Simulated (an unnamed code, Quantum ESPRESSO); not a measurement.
# Band edges of alpha-Ga2Se3 ferroelectric layer, 1 layer under strain, part 2 of 2

Wanted: deformation of the bands of alpha-Ga2Se3 ferroelectric layer, 1 layer, driven from Python.

Quantum ESPRESSO 7.5; plane-wave DFT, PBE, GBRV ultrasoft pseudopotentials; geometry by the unnamed code with PAW datasets.

So far: The starting structure; Geometry from the unnamed code.

### Step 3. The script

Under ESM bc1 levels count from the vacuum, or from the mean of the two vacuum levels where the sheet has a dipole, so band edges at unlike strains can be compared.

Level of this step: plane-wave DFT, PBE, GBRV ultrasoft pseudopotentials (Quantum ESPRESSO 7.5).

Input file run.py:

```python
import json
import numpy as np
from ase import Atoms
from ase.calculators.espresso import Espresso, EspressoProfile

profile = EspressoProfile(command='mpirun -n 4 pw.x -nk 4', pseudo_dir='../pseudo')
pseudopotentials = {'Ga': 'ga_pbe_v1.4.uspp.F.UPF', 'Se': 'se_pbe_v1.uspp.F.UPF'}
system = {'ecutwfc': 40, 'ecutrho': 200, 'occupations': 'smearing', 'smearing': 'fd', 'degauss': 0.002}


def calculator(name, kpts, **extra):
    data = dict(control=dict(tprnfor=True, verbosity='high', disk_io='none'),
                system=system | extra,
                electrons=dict(conv_thr=1e-09, mixing_beta=0.4, mixing_mode='plain',
                               electron_maxstep=100))
    return Espresso(profile=profile, directory=name, pseudopotentials=pseudopotentials, kpts=kpts, input_data=data)


def centre(atoms):
    z = atoms.positions[:, 2]
    atoms.positions[:, 2] -= (z.max() + z.min()) / 2  # ESM wants the slab about z = 0
    return atoms

sheet = Atoms(
    ['Se', 'Ga', 'Se', 'Ga', 'Se'],
    scaled_positions=[
        [0.0000000000, 0.0000000000, 0.3539751734],
        [0.3333333333, 0.6666666667, 0.4070722970],
        [0.3333333333, 0.6666666667, 0.5164704132],
        [0.6666666667, 0.3333333333, 0.5908228669],
        [0.0000000000, 0.0000000000, 0.6485324689]],
    cell=[
        [3.839262366422, 0.000000000000, 0.000000000000],
        [-1.919631183211, 3.324898741115, 0.000000000000],
        [0.000000000000, 0.000000000000, 21.570148444200]],
    pbc=True)

rows = []
for strain in [-0.03, -0.015, 0.0, 0.015, 0.03]:
    atoms = sheet.copy()
    atoms.set_cell(sheet.cell.array * [[1 + strain], [1 + strain], [1]], scale_atoms=True)
    atoms = centre(atoms)
    atoms.calc = calculator(f's{strain:+.3f}', (12, 12, 1), assume_isolated='esm', esm_bc='bc1', nbnd=32)
    energy = atoms.get_potential_energy()
    levels = np.array([atoms.calc.get_eigenvalues(kpt=i) for i in range(len(atoms.calc.get_ibz_k_points()))])
    top, bottom = levels[:, 27].max(), levels[:, 28].min()
    direct = (levels[:, 28] - levels[:, 27]).min()
    rows.append([strain, energy, top, bottom, direct])
    print(f'strain {strain:+.3f}: E = {energy:.5f} eV, valence top {top:.3f}, conduction bottom {bottom:.3f}, '
          f'gap {bottom - top:.3f}, least direct gap {direct:.3f} eV')

x, energy, top, bottom, direct = np.array(rows).T
area = np.linalg.norm(np.cross(*sheet.cell[:2]))
stiffness = np.polyfit(x, energy, 2)[0] / area * 16.0218  # C11 + C12, heights clamped
print(f'valence and conduction edges move by {np.polyfit(x, top, 1)[0]:.2f} and {np.polyfit(x, bottom, 1)[0]:.2f} eV per unit biaxial strain')
print(f'C11 + C12 with clamped heights: {stiffness:.1f} N/m')
json.dump(dict(rows=rows, stiffness=stiffness), open('result.json', 'w'))
```

Launch:

```
> OMP_NUM_THREADS=1 python run.py
```

The log of the run:

```text
strain -0.030: E = -13084.14356 eV, valence top -5.211, conduction bottom -4.163, gap 1.048, least direct gap 1.217 eV
strain -0.015: E = -13084.22827 eV, valence top -5.358, conduction bottom -4.372, gap 0.986, least direct gap 1.168 eV
strain +0.000: E = -13084.25589 eV, valence top -5.494, conduction bottom -4.566, gap 0.928, least direct gap 1.120 eV
strain +0.015: E = -13084.23359 eV, valence top -5.619, conduction bottom -4.744, gap 0.874, least direct gap 1.074 eV
strain +0.030: E = -13084.16767 eV, valence top -5.733, conduction bottom -4.907, gap 0.826, least direct gap 1.032 eV
valence and conduction edges move by -8.70 and -12.41 eV per unit biaxial strain
C11 + C12 with clamped heights: 139.9 N/m
```

The input that ASE wrote for the first run, and its log:

```
&CONTROL
   verbosity        = 'high'
   tprnfor          = .true.
   disk_io          = 'none'
   pseudo_dir       = '../pseudo'
/
&SYSTEM
   nbnd             = 32
   ecutwfc          = 40
   ecutrho          = 200
   occupations      = 'smearing'
   degauss          = 0.002
   smearing         = 'fd'
   assume_isolated  = 'esm'
   esm_bc           = 'bc1'
   ntyp             = 2
   nat              = 5
   ibrav            = 0
/
&ELECTRONS
   electron_maxstep = 100
   conv_thr         = 1e-09
   mixing_mode      = 'plain'
   mixing_beta      = 0.4
/
&IONS
/
&CELL
/
&FCP
/
&RISM
/
ATOMIC_SPECIES
Se 78.971 se_pbe_v1.uspp.F.UPF
Ga 69.723 ga_pbe_v1.4.uspp.F.UPF

K_POINTS automatic
12 12 1  0 0 0

CELL_PARAMETERS angstrom
3.72408449542934 0.00000000000000 0.00000000000000
-1.86204224771467 3.22515177888155 0.00000000000000
0.00000000000000 0.00000000000000 21.57014844420000

ATOMIC_POSITIONS angstrom
Se 0.0000000000 0.0000000000 -3.1768222946  
Ga -0.0000000002 2.1501011860 -2.0315094566  
Se -0.0000000002 2.1501011860 0.3282241493  
Ga 1.8620422479 1.0750505929 1.9320176128  
Se 0.0000000000 0.0000000000 3.1768222946
```

```text
Program PWSCF v.7.5 starts
[citation notice left out]

     Parallel version (MPI & OpenMP), running on       4 processor cores
     Number of MPI processes:                 4
     Threads/MPI process:                     1

     MPI processes distributed on     1 nodes
[... 1 line left out ...]

Warning: card &CELL ignored
Warning: card &FCP ignored
Warning: card &RISM ignored

     Current dimensions of program PWSCF are:
     Max number of different atomic species (ntypx) = 10
     Max number of k-points (npk) =  40000
     Max angular momentum in pseudopotentials (lmaxx) =  4
     Message from routine setup:
     using ibrav=0 with symmetry is DISCOURAGED, use correct ibrav instead

     K-points division:     npool     =       4
     Subspace diagonalization in iterative solution of the eigenvalue problem:
     a serial algorithm will be used

     G-vector sticks info
     --------------------
     sticks:   dense  smooth     PW     G-vecs:    dense   smooth      PW
     Sum         673     547    163                83295    59787    9827

     Using Slab Decomposition

     bravais-lattice index     =            0
     lattice parameter (alat)  =       7.0375  a.u.
     unit-cell volume          =    1748.3139 (a.u.)^3
     number of atoms/cell      =            5
     number of atomic types    =            2
     number of electrons       =        56.00
     number of Kohn-Sham states=           32
     kinetic-energy cutoff     =      40.0000  Ry
     charge density cutoff     =     200.0000  Ry
     scf convergence threshold =      1.0E-09
     mixing beta               =       0.4000
     number of iterations used =            8  plain     mixing
     Exchange-correlation=  SLA  PW   PBX  PBC
                           (   1   4   3   4   0   0   0)

     Effective Screening Medium Method
     =================================
     Boundary Conditions: Vacuum-Slab-Vacuum
     total charge in unit cell        =   0.0000
     grid points for fit at edges     =        4

[... 10 lines left out ...]
     PseudoPot. # 1 for Se read from file:
     ../pseudo/se_pbe_v1.uspp.F.UPF
     Pseudo is Ultrasoft + core correction, Zval =  6.0
     Generated by new atomic code, or converted to UPF format
     Using radial grid of  877 points,  6 beta functions with:
                l(1) =   0
                l(2) =   0
                l(3) =   1
                l(4) =   1
                l(5) =   2
                l(6) =   2
     Q(r) pseudized with  8 coefficients,  rinner =    1.300   1.300   1.300
                                                       1.300   1.300

     PseudoPot. # 2 for Ga read from file:
     ../pseudo/ga_pbe_v1.4.uspp.F.UPF
     Pseudo is Ultrasoft + core correction, Zval = 19.0
     Generated by new atomic code, or converted to UPF format
     Using radial grid of  871 points,  6 beta functions with:
                l(1) =   0
[... 686 lines left out ...]

     negative rho (up, down):  4.734E-04 0.000E+00

     Forces acting on atoms (cartesian axes, Ry/au):

     atom    1 type  1   force =     0.00000000    0.00000000   -0.01700273
     atom    2 type  2   force =     0.00000000    0.00000000    0.01728112
     atom    3 type  1   force =     0.00000000    0.00000000   -0.00868108
     atom    4 type  2   force =     0.00000000   -0.00000000   -0.00677674
     atom    5 type  1   force =     0.00000000    0.00000000    0.01528556
     The non-local contrib.  to forces
     atom    1 type  1   force =     0.00000000   -0.00000000    0.31601739
     atom    2 type  2   force =     0.00000000    0.00000000   -0.30820311
     atom    3 type  1   force =     0.00000000    0.00000000   -0.19960019
     atom    4 type  2   force =     0.00000000    0.00000000   -0.48166551
     atom    5 type  1   force =     0.00000000    0.00000000   -0.26569453
     The ionic contribution  to forces
     atom    1 type  1   force =    -0.00000000    0.00000000  -79.85526714
     atom    2 type  2   force =     0.00000000   -0.00000000 -149.13720330
     atom    3 type  1   force =     0.00000000   -0.00000000    5.93534862
     atom    4 type  2   force =    -0.00000000    0.00000000  142.11178429
     atom    5 type  1   force =     0.00000000   -0.00000000   80.94533753
     The local contribution  to forces
     atom    1 type  1   force =     0.00000000    0.00000000   79.55675566
     atom    2 type  2   force =     0.00000022   -0.00000009  149.46182345
     atom    3 type  1   force =     0.00000000   -0.00000000   -5.76748141
     atom    4 type  2   force =    -0.00000020    0.00000007 -141.64137093
     atom    5 type  1   force =    -0.00000000   -0.00000000  -80.69287203
     The core correction contribution to forces
     atom    1 type  1   force =     0.00000000    0.00000000   -0.03452575
     atom    2 type  2   force =     0.00000000   -0.00000000    0.00074624
     atom    3 type  1   force =    -0.00000000    0.00000000    0.02305682
     atom    4 type  2   force =    -0.00000000    0.00000000    0.00442913
     atom    5 type  1   force =     0.00000000   -0.00000000    0.02851007
     The Hubbard contrib.    to forces
     atom    1 type  1   force =     0.00000000    0.00000000    0.00000000
     atom    2 type  2   force =     0.00000000    0.00000000    0.00000000
     atom    3 type  1   force =     0.00000000    0.00000000    0.00000000
     atom    4 type  2   force =     0.00000000    0.00000000    0.00000000
     atom    5 type  1   force =     0.00000000    0.00000000    0.00000000
     The SCF correction term to forces
     atom    1 type  1   force =    -0.00000000    0.00000000    0.00001711
     atom    2 type  2   force =     0.00000000   -0.00000000    0.00011784
     atom    3 type  1   force =     0.00000000    0.00000000   -0.00000492
     atom    4 type  2   force =    -0.00000000    0.00000000    0.00004627
     atom    5 type  1   force =     0.00000000    0.00000000    0.00000453

     Total force =     0.030703     Total SCF correction =     0.000128
     Message from routine punch:
     Nothing written, as per user request (disk_io='none')

[... 1 line left out ...]

[... 1 line left out ...]

[... 1 line left out ...]

[... 3 lines left out ...]

[... 1 line left out ...]

[... 2 lines left out ...]

[... 1 line left out ...]

[... 1 line left out ...]

=------------------------------------------------------------------------------=
   JOB DONE.
=------------------------------------------------------------------------------=
```

Numbers from this step:

| Quantity | Value |
| --- | --- |
| biaxial stiffness | 139.9 N/m |

The band edge from the vacuum level by biaxial strain:

```
biaxial strain (%)  valence top (eV)  conduction bottom (eV)
             -3.00             -5.21                   -4.16
             -1.50             -5.36                   -4.37
              0.00             -5.49                   -4.57
              1.50             -5.62                   -4.74
              3.00             -5.73                   -4.91
```

Gap against biaxial strain:

```
biaxial strain (%)  on the mesh (eV)  least direct (eV)
             -3.00              1.05               1.22
             -1.50             0.986               1.17
              0.00             0.928               1.12
              1.50             0.874               1.07
              3.00             0.826               1.03
```

Table of energy over the lowest by biaxial strain:

```
biaxial strain (%)  energy over the lowest (meV)
             -3.00                           112
             -1.50                          27.6
              0.00                             0
              1.50                          22.3
              3.00                          88.2
```

### Step 4. Running the series: vdW-DF-cx, GBRV ultrasoft

Level of this step: plane-wave DFT, vdW-DF-cx, GBRV ultrasoft pseudopotentials made under PBE (Quantum ESPRESSO 7.5). input_dft overrides the functional of the files.

run.py, as its differences from the input of step 3:

```diff
@@ -7,3 +7,3 @@
 pseudopotentials = {'Ga': 'ga_pbe_v1.4.uspp.F.UPF', 'Se': 'se_pbe_v1.uspp.F.UPF'}
-system = {'ecutwfc': 40, 'ecutrho': 200, 'occupations': 'smearing', 'smearing': 'fd', 'degauss': 0.002}
+system = {'ecutwfc': 40, 'ecutrho': 200, 'input_dft': 'vdw-df-cx', 'occupations': 'smearing', 'smearing': 'fd', 'degauss': 0.002}
```

Launch:

```
> OMP_NUM_THREADS=1 python run.py
```

The log of the run:

```text
strain -0.030: E = -13055.36600 eV, valence top -5.321, conduction bottom -4.343, gap 0.978, least direct gap 1.139 eV
strain -0.015: E = -13055.39372 eV, valence top -5.466, conduction bottom -4.544, gap 0.922, least direct gap 1.095 eV
strain +0.000: E = -13055.36654 eV, valence top -5.599, conduction bottom -4.732, gap 0.867, least direct gap 1.051 eV
strain +0.015: E = -13055.29224 eV, valence top -5.722, conduction bottom -4.905, gap 0.817, least direct gap 1.009 eV
strain +0.030: E = -13055.17702 eV, valence top -5.834, conduction bottom -5.063, gap 0.772, least direct gap 0.969 eV
valence and conduction edges move by -8.55 and -12.01 eV per unit biaxial strain
C11 + C12 with clamped heights: 132.7 N/m
```

Read from the output:

```
biaxial stiffness : 132.7 N/m
```

The band edge from the vacuum level by biaxial strain:

```
biaxial strain (%)  valence top (eV)  conduction bottom (eV)
             -3.00             -5.32                   -4.34
             -1.50             -5.47                   -4.54
              0.00             -5.60                   -4.73
              1.50             -5.72                   -4.91
              3.00             -5.83                   -5.06
```

The gap by biaxial strain:

```
biaxial strain (%)  on the mesh (eV)  least direct (eV)
             -3.00             0.978               1.14
             -1.50             0.922               1.10
              0.00             0.867               1.05
              1.50             0.817               1.01
              3.00             0.772              0.969
```

Energy over the lowest against biaxial strain:

```
biaxial strain (%)  energy over the lowest (meV)
             -3.00                          27.7
             -1.50                             0
              0.00                          27.2
              1.50                           101
              3.00                           217
```

### Step 5. By hand

Under equal strain ε in the plane, E = A (C11 + C12) ε². From the points at ±1.5 %: d²E/dε² = (27.62 + 22.30 − 2 × 0.00) meV / 0.015² = 222 eV, and 222/(2 × 12.765 Å²) × 16.02 = 139 N/m.

### Step 6. Outcome

```json
{
  "C11 + C12, heights clamped, PBE, GBRV ultrasoft": "140 N/m",
  "gap on the mesh at zero strain, PBE, GBRV ultrasoft": "0.93 eV",
  "valence top below the mean of the two vacuum levels at zero strain, PBE, GBRV ultrasoft": "5.49 eV",
  "shift of the valence top per unit biaxial strain, PBE, GBRV ultrasoft": "-8.7 eV",
  "shift of the conduction bottom per unit biaxial strain, PBE, GBRV ultrasoft": "-12.4 eV",
  "C11 + C12, heights clamped, vdW-DF-cx, GBRV ultrasoft (made under PBE)": "133 N/m",
  "gap on the mesh at zero strain, vdW-DF-cx, GBRV ultrasoft (made under PBE)": "0.87 eV",
  "valence top below the mean of the two vacuum levels at zero strain, vdW-DF-cx, GBRV ultrasoft (made under PBE)": "5.60 eV",
  "shift of the valence top per unit biaxial strain, vdW-DF-cx, GBRV ultrasoft (made under PBE)": "-8.6 eV",
  "shift of the conduction bottom per unit biaxial strain, vdW-DF-cx, GBRV ultrasoft (made under PBE)": "-12.0 eV"
}
```

**Reading.** The sheet's biaxial stiffness comes to 140 N/m and its gap at zero strain to 0.93 eV (PBE, GBRV ultrasoft). From −3 % to +3 % the gap on the mesh goes from 1.05 to 0.83 eV; it is indirect at every strain. Heights are clamped under strain, which makes a sheet with several atomic planes too stiff. Zero strain is the PBE cell; under vdW-DF-cx the energy is lowest near -1.5 %, so its stiffness is taken away from its own minimum. Semilocal gaps are too small. The sheet carries a dipole, so the two faces have unlike vacuum levels and the zero lies between them. Spin-orbit coupling is left out; depending on the atoms that carry the levels of interest, it can split and shift them by tens to hundreds of meV.

[Logs are printed without paths, hosts, clocks, repeated set-up lines and the standing remarks that a program may print on its own settings, such as how far it seeks lower states.]

[Hosts, paths, dates, database ids (printed as entryN), source tags and the programs' standing remarks are cut or masked in the printed files.]

[Maps of the electrostatic potential energy from the unnamed code leave out the sawtooth potential of an applied field or a dipole correction, so their vacuum need not be flat; planar profiles and work functions include it.]
